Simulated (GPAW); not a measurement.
**Quasiparticle gap of ZrSe2 (2H monolayer) in GPAW**

How does a plane-wave GW calculation on ZrSe2 (2H monolayer) run from the first input to the gap?

Main program and level: GPAW 26.7.0; LDA and many-body steps on it, plane waves.

### Step 1. Starting point

The cell holds 3 atoms: 1 Zr and 2 Se. Its edges and angles: a = 3.860 Å, b = 3.860 Å, c = 14.800 Å, α = 90.0°, β = 90.0°, γ = 120.0°. Vacuum lies along c.

The start is a generated structure, not a measured one.

### Step 2. Relaxation

This step: GPAW 26.7.0; DFT, LDA, plane waves, PAW.

A relaxation at this level of theory: leftover forces would pass straight into the levels.

File run.py:

```python
import json
import numpy as np
from gpaw.mpi import world
from ase import Atoms
from ase.constraints import FixSymmetry
from ase.filters import FrechetCellFilter
from ase.optimize import BFGS
from gpaw import GPAW, PW, FermiDirac

atoms = Atoms(['Zr', 'Se', 'Se'],
    cell=[[3.8595477800, 0.0000000000, 0.0000000000],
      [-1.9297738900, 3.3424664246, 0.0000000000],
      [0.0000000000, 0.0000000000, 14.8000000000]],
    scaled_positions=[[0.3333333333, 0.6666666667, 0.5000000000],
      [0.6666666667, 0.3333333333, 0.6273100460],
      [0.6666666667, 0.3333333333, 0.3726899540]],
    pbc=(True, True, False))
atoms.set_constraint(FixSymmetry(atoms))
atoms.calc = GPAW(mode=PW(550),
    xc='LDA',
    kpts={'size': (9, 9, 1), 'gamma': True},
    occupations=FermiDirac(0.02),
    convergence={'density': 1e-5},
    txt='relax.txt')
steps = []
opt = BFGS(FrechetCellFilter(atoms, mask=[1, 1, 0, 0, 0, 1]), logfile='bfgs.log')
opt.attach(lambda: steps.append([atoms.get_potential_energy(), atoms.cell[:], atoms.positions.copy(), atoms.get_forces()]))
converged = opt.run(fmax=0.03, steps=50)
res = {'converged': bool(converged), 'steps': steps, 'cell': atoms.cell[:], 'frac': atoms.get_scaled_positions()}

if world.rank == 0:
    with open('result.json', 'w') as f:
        json.dump(res, f, default=lambda x: x.tolist())
```

Run with:

```bash
> mpirun -n 8 gpaw python run.py
```

Numbers of over 12 decimals in the logs are rounded to 6 here.

The log of the run:

```text
Step     Time          Energy          fmax
BFGS:    0       -18.858242        2.635342
BFGS:    1       -19.172304        2.328623
BFGS:    2       -19.980069        0.321727
[...]
BFGS:    6       -19.987160        0.069634
BFGS:    7       -19.987410        0.028278
```

Wall time 57 s (8 MPI ranks of Intel Xeon 6975P-C (Granite Rapids), shared host); peak memory 1.7 GiB.

The steps of the relaxation:

```
step  energy less that of the first step (eV)  largest force (eV/Å)
   1                                   0.0000                2.6353
   2                                  -0.3141                2.3286
   3                                  -1.1218                0.3217
   4                                  -1.1269                0.0035
   5                                  -1.1277                0.0660
   6                                  -1.1282                0.0855
   7                                  -1.1289                0.0696
   8                                  -1.1292                0.0283
```

The atoms that moved most (Å):

| atom | dx | dy | dz | length |
| --- | --- | --- | --- | --- |
| Se2 | 0.000 | 0.000 | -0.214 | 0.214 |
| Se3 | 0.000 | 0.000 | 0.214 | 0.214 |

Final coordinates:

```xyz
3
Lattice="3.6056 0.0000 0.0000 -1.8028 3.1226 0.0000 0.0000 0.0000 14.8000" Properties=species:S:1:pos:R:3
Zr    0.0000    2.0817    7.4000
Se    1.8028    1.0409    9.0697
Se    1.8028    1.0409    5.7303
```

### Step 3. Ground state

The ground-state density comes first.

File run.py:

```python
import json
import numpy as np
from gpaw.mpi import world
from ase import Atoms
from gpaw import GPAW, PW, FermiDirac

atoms = Atoms(['Zr', 'Se', 'Se'],
    cell=[[3.6056440896, 0.0000000000, 0.0000000000],
      [-1.8028220448, 3.1225793786, 0.0000000000],
      [0.0000000000, 0.0000000000, 14.8000000000]],
    scaled_positions=[[0.3333333333, 0.6666666667, 0.5000000000],
      [0.6666666667, 0.3333333333, 0.6128197964],
      [0.6666666667, 0.3333333333, 0.3871802036]],
    pbc=(True, True, False))
calc = GPAW(mode=PW(450),
    xc='LDA',
    kpts={'size': (12, 12, 1), 'gamma': True},
    occupations=FermiDirac(0.001),
    nbands=-7,
    convergence={'density': 1e-6, 'bands': -3},
    maxiter=100,
    txt='gs.txt')
atoms.calc = calc
res = {'energy': atoms.get_potential_energy()}
kpts = calc.get_ibz_k_points()
res['kpts'] = kpts
res['eigenvalues'] = [calc.get_eigenvalues(kpt=k) for k in range(len(kpts))]
res['n_electrons'] = calc.get_number_of_electrons()
calc.write('gs.gpw')

if world.rank == 0:
    with open('result.json', 'w') as f:
        json.dump(res, f, default=lambda x: x.tolist())
```

Run with:

```bash
> mpirun -n 8 gpaw python run.py
```

The log of the run:

```text
__  _  _
 | _ |_)|_||  |
 |__||  | ||/\| - 26.7.0

Input parameters:
  mode=PW(ecut=450.000000),
  convergence={'density': 1e-06, 'bands': -3},
  kpts=MonkhorstPack(size=(12, 12, 1), gamma=True),
  maxiter=100,
  nbands=-7,
  occupations=Occupations(name='fermi-dirac', width=0.001, fixmagmom=False),
  xc=XC(name='LDA')
  [... matrices ...]
Diagonalizing LCAO Hamiltonian
Converting LCAO to pw mode

           Se

        Zr

           Se

Atoms  # Å, Bohr magnetons
|   | symbol |         x |        y |        z |    initial magnetic moments |
| 0 |     Zr | -0.000000 | 2.081720 | 7.400000 | ( 0.0000,  0.0000,  0.0000) |
| 1 |     Se |  1.802822 | 1.040860 | 9.069733 | ( 0.0000,  0.0000,  0.0000) |
| 2 |     Se |  1.802822 | 1.040860 | 5.730267 | ( 0.0000,  0.0000,  0.0000) |

Unit cell  # Å
| periodic |         x |        y |         z |   lengths |     angles |
|      yes |  3.605644 | 0.000000 |  0.000000 |  3.605644 |  90.000000 |
|      yes | -1.802822 | 3.122579 |  0.000000 |  3.605644 |  90.000000 |
|       no |  0.000000 | 0.000000 | 14.800000 | 14.800000 | 120.000000 |

Number of symmetries: 12
Symmetry operations  # r_c * U_cc + t_c -> r_c
|    | kind |            matrix            |
|  0 |  σ   |  1, 1, 0,  0,-1, 0,  0, 0, 1 |
|  1 |  C2  |  1, 1, 0,  0,-1, 0,  0, 0,-1 |
|  2 |  E   |  1, 0, 0,  0, 1, 0,  0, 0, 1 |
|  3 |  σ   |  1, 0, 0,  0, 1, 0,  0, 0,-1 |
|  4 |  C3  |  0, 1, 0, -1,-1, 0,  0, 0, 1 |
|  5 |  S3  |  0, 1, 0, -1,-1, 0,  0, 0,-1 |
|  6 |  σ   |  0,-1, 0, -1, 0, 0,  0, 0, 1 |
|  7 |  C2  |  0,-1, 0, -1, 0, 0,  0, 0,-1 |
|  8 |  σ   | -1, 0, 0,  1, 1, 0,  0, 0, 1 |
|  9 |  C2  | -1, 0, 0,  1, 1, 0,  0, 0,-1 |
| 10 |  C3  | -1,-1, 0,  1, 0, 0,  0, 0, 1 |
| 11 |  S3  | -1,-1, 0,  1, 0, 0,  0, 0,-1 |

BZ-sampling:
  Number of BZ points: 144
  Number of IBZ points: 19

  Monkhorst-Pack size: [12, 12, 1]
  Monkhorst-Pack shift: [0.041667, 0.041667, 0.0]

K-points  # in reciprocal-cell coordinates
|     |                                coordinates |     weight |
|   0 | ( -0.00000000,  -0.00000000,   0.00000000) | 0.00694444 |
|   1 | (  0.08333333,  -0.00000000,   0.00000000) | 0.04166667 |
|   2 | (  0.16666667,  -0.08333333,   0.00000000) | 0.04166667 |
|   3 | (  0.16666667,  -0.00000000,   0.00000000) | 0.04166667 |
|   4 | (  0.25000000,  -0.08333333,   0.00000000) | 0.08333333 |
|   5 | (  0.25000000,  -0.00000000,   0.00000000) | 0.04166667 |
|   6 | (  0.33333333,  -0.16666667,   0.00000000) | 0.04166667 |
|   7 | (  0.33333333,  -0.08333333,   0.00000000) | 0.08333333 |
|   8 | (  0.33333333,  -0.00000000,   0.00000000) | 0.04166667 |
|   9 | (  0.33333333,   0.33333333,   0.00000000) | 0.01388889 |
| ... |                                            |            |
|  18 | (  0.50000000,   0.50000000,   0.00000000) | 0.02083333 |

Plane wave coefficients: 3663
Cutoff: 450.000000 eV

Spin-components: 1 (collinear spins)
Bands:           19
Projectors:      16
Spin-degeneracy: 2
Datatype:        complex128

  Storage: CPU
  Wave functions: 21_157_488 bytes (2_644_686 per core)
  Projectors: 25_611_696 bytes (3_201_462 per core)
  [... matrices ...]
Parallelization:
  kpt:    4
  domain: 2
  band:   1

Density:
  Valence electrons: 24.0
  Components: 1
  Grid points: [18 18 75]
  Charge: 0.0  # |e|

Potential:
  Grid points: [18 18 75]

species:
  Zr:
    name:    Zirconium
    Z:       40.0
    valence: 12
    core:    28
    charge:  0.0  # [|e|]
    compensation charges:
      type: gauss
      rc: 0.40  # [Å]
      lmax: 2
    cutoffs:
      filter: 2.39  # [Å]
      core: 1.59  # [Å]
    projectors
    | kind |    occ | energy [eV] | rcut [Å] |
    |   4s |  2.000 |     -54.491 |    1.323 |
    |   5s |  2.000 |      -4.587 |    1.323 |
    |   4p |  6.000 |     -32.510 |    1.334 |
    |   5p |  0.000 |      -1.548 |    1.334 |
    |   4d |  2.000 |      -3.736 |    1.244 |
    |    d |        |      23.475 |    1.244 |

    Using partial waves for Zr as LCAO basis

  Se:
    name:    Selenium
    Z:       34.0
    valence: 6
    core:    28
    charge:  0.0  # [|e|]
    compensation charges:
      type: gauss
      rc: 0.27  # [Å]
      lmax: 2
    cutoffs:
      filter: 1.77  # [Å]
      core: 2.67  # [Å]
    projectors
    | kind |    occ | energy [eV] | rcut [Å] |
    |   4s |  2.000 |     -17.472 |    0.847 |
    |   4p |  4.000 |      -6.656 |    1.005 |
    |    s |        |       9.739 |    0.847 |
    |    p |        |      20.555 |    1.005 |
    |    d |        |       0.000 |    0.847 |

    Using partial waves for Se as LCAO basis

Reference energy: -229820.909977  # eV

eigensolver:
  PPCG
  Converge bands: -3
  niter=2

density mixing:
  MSR1-Mixer
  Pratt-step length: 0.05
  Maximum mixing coefficient: 0.75
  Old densities: 10
  SVD Regularization: 0.005
  Good broyden scale: 1.0
  Trust region scale: 1.0
  Backstep threshold: 4.0
  History deletion threshold: 6.0
  Fourier metric: weight=20.0, sigma=0.015

occupation numbers:
  Fermi-Dirac:
    width: 0.0010  # eV

poisson solver:
  ecut: 3600.000000  # eV

xc functional:
  name: None

Initialization done in: 2.254 s

convergence criteria:
- Maximum integral of absolute [dens]ity change: 1e-06 electrons / valence electron
- Maximum [total energy] change in last 3 cyles: 0.0005 eV / valence electron
- Maximum integral of absolute [eigenst]ate change: 4e-08 eV^2 / valence electron
maximum number of iterations: 100

SCF iterations
|iter     |     time |      energy | eigst |  dens |
|iter:   1|  |  -20.401417 | +0.53 |       |
|iter:   2|  |  -20.316015 | -1.00 | -1.11 |
|iter:   3|  |  -20.005737 | -1.22 | -1.16 |
|iter:   4|  |  -19.975451 | -1.25 | -1.56 |
|iter:   5|  |  -19.950552 | -1.96 | -1.75 |
|iter:   6|  |  -19.949612 | -3.46 | -2.24 |
|iter:   7|  |  -19.949628c| -4.42 | -3.12 |
|iter:   8|  |  -19.949632c| -5.15 | -3.78 |
|iter:   9|  |  -19.949633c| -5.86 | -4.33 |
|iter:  10|  |  -19.949633c| -6.60 | -4.76 |
|iter:  11|  |  -19.949633c| -7.30 | -5.39 |
|iter:  12|  |  -19.949633c| -7.67c| -5.51 |
|iter:  13|  |  -19.949633c| -7.91c| -6.31c|

Converged in 13 steps
SCF loop duration: 8.176 s (0.629 s/step)
Energy contributions relative to reference atoms: (reference = -229820.909977)
  [... matrices ...]
Energy contributions:
  Kinetic:          26.351073
  Coulomb:         -27.288737
  Zero:              0.220180
  External:          0.000000
  Xc:              -19.232149
  Entropy:          -0.000000
  Spinorbit:         0.000000
  ----------------------------
  Free energy:     -19.949633
  Extrapolated:    -19.949633

dipole moment: (0.622813, -0.359550, 0.000113)  # |e|*Ang

Fermi level: -1.182
Eigenvalues  # (at kpt = [-0.000, -0.000, 0.000])
| band index |      eig [eV] | occ [0-2] |
|          0 |       -49.684 |     2.000 |
|        ... |               |           |
|          4 |       -14.014 |     2.000 |
|          5 |       -12.995 |     2.000 |
|          6 |        -5.252 |     2.000 |
|          7 |        -2.504 |     2.000 |
|          8 |        -2.504 |     2.000 |
|          9 |        -1.814 |     2.000 |
|         10 |        -1.517 |     2.000 |
|         11 |        -1.517 |     2.000 |
|         12 |         0.631 |     0.000 |
|         13 |         2.481 |     0.000 |
|         14 |         2.481 |     0.000 |
|         15 |         2.601 |     0.000 |
|         16 |         2.601 |     0.000 |
|         17 |         3.283 |     0.000 |
|         18 |         5.104 |     0.000 |

Gap: 0.683 eV
Transition (v -> c):
  (s=0, k=2, n=11, [0.17, -0.08, 0.00]) -> (s=0, k=12, n=12, [0.42, -0.00, 0.00])
Direct/indirect transitions are different
Direct gap: 0.994 eV
Transition at: (s=0, k=6, n=11, [0.33, -0.17, 0.00])
vacuum-level: 5.186  # V
# Writing to gs.gpw (mode='')
  [... matrices ...]
```

Wall time 14 s (8 MPI ranks); peak memory 1.3 GiB; 98 s of CPU time.

This step gave:

* total energy: -19.95 eV
* gap: 0.6834 eV
* k of the valence top: 0.1667, -0.0833, 0
* k of the conduction bottom: 0.4167, 0, 0
* least direct gap: 0.9935 eV

The gap is indirect, with the least direct gap 0.31 eV higher.

### Step 4. Bands along the symmetry lines

The cheap functional maps the bands first; the places of the edges decide which points the dearer methods must see.

File run.py:

```python
import json
import numpy as np
from gpaw.mpi import world
from gpaw import GPAW

path = [[0.000000, 0.000000, 0.000000],
    [0.062500, 0.000000, 0.000000],
    [0.125000, 0.000000, 0.000000],
    [0.187500, 0.000000, 0.000000],
    [0.250000, 0.000000, 0.000000],
    [0.312500, 0.000000, 0.000000],
    [0.375000, 0.000000, 0.000000],
    [0.437500, 0.000000, 0.000000],
    [0.500000, 0.000000, 0.000000],
    [0.479167, 0.041667, 0.000000],
    [0.458333, 0.083333, 0.000000],
    [0.437500, 0.125000, 0.000000],
    [0.416667, 0.166667, 0.000000],
    [0.395833, 0.208333, 0.000000],
    [0.375000, 0.250000, 0.000000],
    [0.354167, 0.291667, 0.000000],
    [0.333333, 0.333333, 0.000000],
    [0.291667, 0.291667, 0.000000],
    [0.250000, 0.250000, 0.000000],
    [0.208333, 0.208333, 0.000000],
    [0.166667, 0.166667, 0.000000],
    [0.125000, 0.125000, 0.000000],
    [0.083333, 0.083333, 0.000000],
    [0.041667, 0.041667, 0.000000],
    [0.000000, 0.000000, 0.000000]]
calc = GPAW('gs.gpw').fixed_density(kpts=path,
    symmetry='off',
    nbands=22,
    convergence={'bands': 18},
    txt='bands.txt')
res = {}
kpts = calc.get_ibz_k_points()
res['kpts'] = kpts
res['eigenvalues'] = [calc.get_eigenvalues(kpt=k) for k in range(len(kpts))]
res['n_electrons'] = calc.get_number_of_electrons()

if world.rank == 0:
    with open('result.json', 'w') as f:
        json.dump(res, f, default=lambda x: x.tolist())
```

Run with:

```bash
> mpirun -n 8 gpaw python run.py
```

The log of the run:

```text
Diagonalizing LCAO Hamiltonian
Converting LCAO to pw mode
convergence criteria:
- Maximum integral of absolute [eigenst]ate change: 4e-08 eV^2 / valence electron
maximum number of iterations: 100

SCF iterations
|iter     |     time |      energy | eigst |  dens |
|iter:   1|  |             | +0.89 |       |
|iter:   2|  |             | -0.45 |       |
|iter:   3|  |             | -1.16 |       |
[...]
|iter:   9|  |             | -6.37 |       |
|iter:  10|  |             | -7.10 |       |
|iter:  11|  |             | -7.55c|       |
SCF steps: 11
  __  _  _
 | _ |_)|_||  |
 |__||  | ||/\| - 26.7.0

Input parameters:
  mode=PW(ecut=450.000000),
  convergence={'bands': 18},
  gpts=array([18, 18, 75]),
  kpts=KPoints(kpts=array([[0.      , 0.      , 0.      ],
         [0.0625  , 0.      , 0.      ],
         [0.125   , 0.      , 0.      ],
         [0.1875  , 0.      , 0.      ],
[...]
[0.479167, 0.041667, 0.      ],
         [0.458333, 0.083333, 0.      ],
[...]
[0.416667, 0.166667, 0.      ],
[...]
[0.25    , 0.25    , 0.      ],
[...]
[0.125   , 0.125   , 0.      ],
         [0.083333, 0.083333, 0.      ],
         [0.041667, 0.041667, 0.      ],
         [0.      , 0.      , 0.      ]])),
  maxiter=100,
  nbands=22,
  occupations=Occupations(name='fermi-dirac', width=0.001, fixmagmom=False),
  parallel={},
  symmetry=Symmetry(point_group=False, time_reversal=False),
  xc=XC(name='LDA')
  [... matrices ...]
timing:  # [seconds]
  Total: 0.092  # ━━━━━━━━━━━━━━━━━━━━━━━━━━━━━━━━━━━━━━━━━━━━━━━━━━━━━━━━━━━
```

The job ended after 14 s (8 MPI ranks; peak memory 1.4 GiB; 92 s of CPU time).

This step gave:

```yaml
gap: 0.6552 eV
k_of_the_valence_top: 0.125, 0.125, 0
k_of_the_conduction_bottom: 0.375, 0, 0
least_direct_gap: 0.9935 eV
```

The gap is 0.655 eV, −0.028 eV from the run before at this level.

Electronic bands along the path, in eV, zero at the top of the highest filled band:

```csv
point,band 9,band 10,band 11,band 12,band 13,band 14,band 15,band 16
Γ,-1.21,-0.52,-0.23,-0.23,1.92,3.77,3.77,3.89
halfway,-1.99,-1.06,-0.72,-0.26,1.01,3.58,3.61,3.89
M,-2.54,-1.64,-0.50,-0.31,0.74,3.80,4.13,4.60
halfway,-2.48,-1.68,-1.37,-0.54,1.10,3.51,4.37,4.87
K,-2.64,-2.32,-1.60,-0.69,1.49,2.94,4.67,4.81
halfway,-2.15,-1.56,-0.92,-0.07,0.92,3.34,3.83,3.86
Γ,-1.21,-0.52,-0.23,-0.23,1.92,3.77,3.77,3.89
```

### Step 5. Empty states on the mesh, 9×9×1 mesh, 280 bands

The sums over transitions need many empty states on a uniform mesh; this step solves for them.

File run.py:

```python
import json
import numpy as np
from gpaw.mpi import world
from gpaw import GPAW

calc = GPAW('gs.gpw').fixed_density(kpts={'size': (9, 9, 1), 'gamma': True},
    parallel={'domain': 1, 'band': 1},
    txt='nscf.txt')
calc.diagonalize_full_hamiltonian(nbands=280)
calc.write('full.gpw', mode='all')
res = {}
kpts = calc.get_ibz_k_points()
res['kpts'] = kpts
res['eigenvalues'] = [calc.get_eigenvalues(kpt=k) for k in range(len(kpts))]
res['n_electrons'] = calc.get_number_of_electrons()

if world.rank == 0:
    with open('result.json', 'w') as f:
        json.dump(res, f, default=lambda x: x.tolist())
```

Run with:

```bash
> mpirun -n 8 gpaw python run.py
```

The log of the run:

```text
Diagonalizing LCAO Hamiltonian
Converting LCAO to pw mode
convergence criteria:
- Maximum integral of absolute [eigenst]ate change: 4e-08 eV^2 / valence electron
maximum number of iterations: 100

SCF iterations
|iter     |     time |      energy | eigst |  dens |
|iter:   1|  |             | +0.62 |       |
|iter:   2|  |             | -0.88 |       |
|iter:   3|  |             | -1.49 |       |
[...]
|iter:  12|  |             | -6.83 |       |
|iter:  13|  |             | -7.27 |       |
|iter:  14|  |             | -7.75c|       |
SCF steps: 14
  __  _  _
 | _ |_)|_||  |
 |__||  | ||/\| - 26.7.0

Input parameters:
  mode=PW(ecut=450.000000),
  convergence={'density': 1e-06, 'bands': -3},
  gpts=array([18, 18, 75]),
  kpts=MonkhorstPack(size=(9, 9, 1), gamma=True),
  maxiter=100,
  nbands=19,
  occupations=Occupations(name='fermi-dirac', width=0.001, fixmagmom=False),
  parallel={'domain': 1, 'band': 1},
  xc=XC(name='LDA')
Matrix size: 3663x3663
# Writing to full.gpw (mode='all')
  [... matrices ...]

timing:  # [seconds]
  Total: 76.894  # ━━━━━━━━━━━━━━━━━━━━━━━━━━━━━━━━━━━━━━━━━━━━━━━━━━━━━━━━━━
```

It took 86 s on 8 MPI ranks; peak memory 7.9 GiB; 10 min of CPU time.

This step gave:

```
gap                                                           : 0.6892 eV
k of the valence top                                          : 0.2222, -0.1111, 0
k of the conduction bottom                                    : 0.3333, 0, 0
least direct gap                                              : 1.030 eV
k points computed                                             : 12
lowest point of the top converged band, above the valence top : 76.6134 eV
```

On this mesh the gap is 0.689 eV.

(Continued in part 2 of 2.)

[Paths, hosts, dates, memory and timing lines, banners, echoed tables and standing remarks are left out of the program output.]

[Logs are printed without paths, hosts, clocks, repeated set-up lines and the standing remarks that a program may print on its own settings, such as how far it seeks lower states.]

[Runs of the session that timed out or met a known fault of the program may be left out.]

[Hosts, paths, dates, database ids (printed as entryN), source tags and the programs' standing remarks are cut or masked in the printed files.]
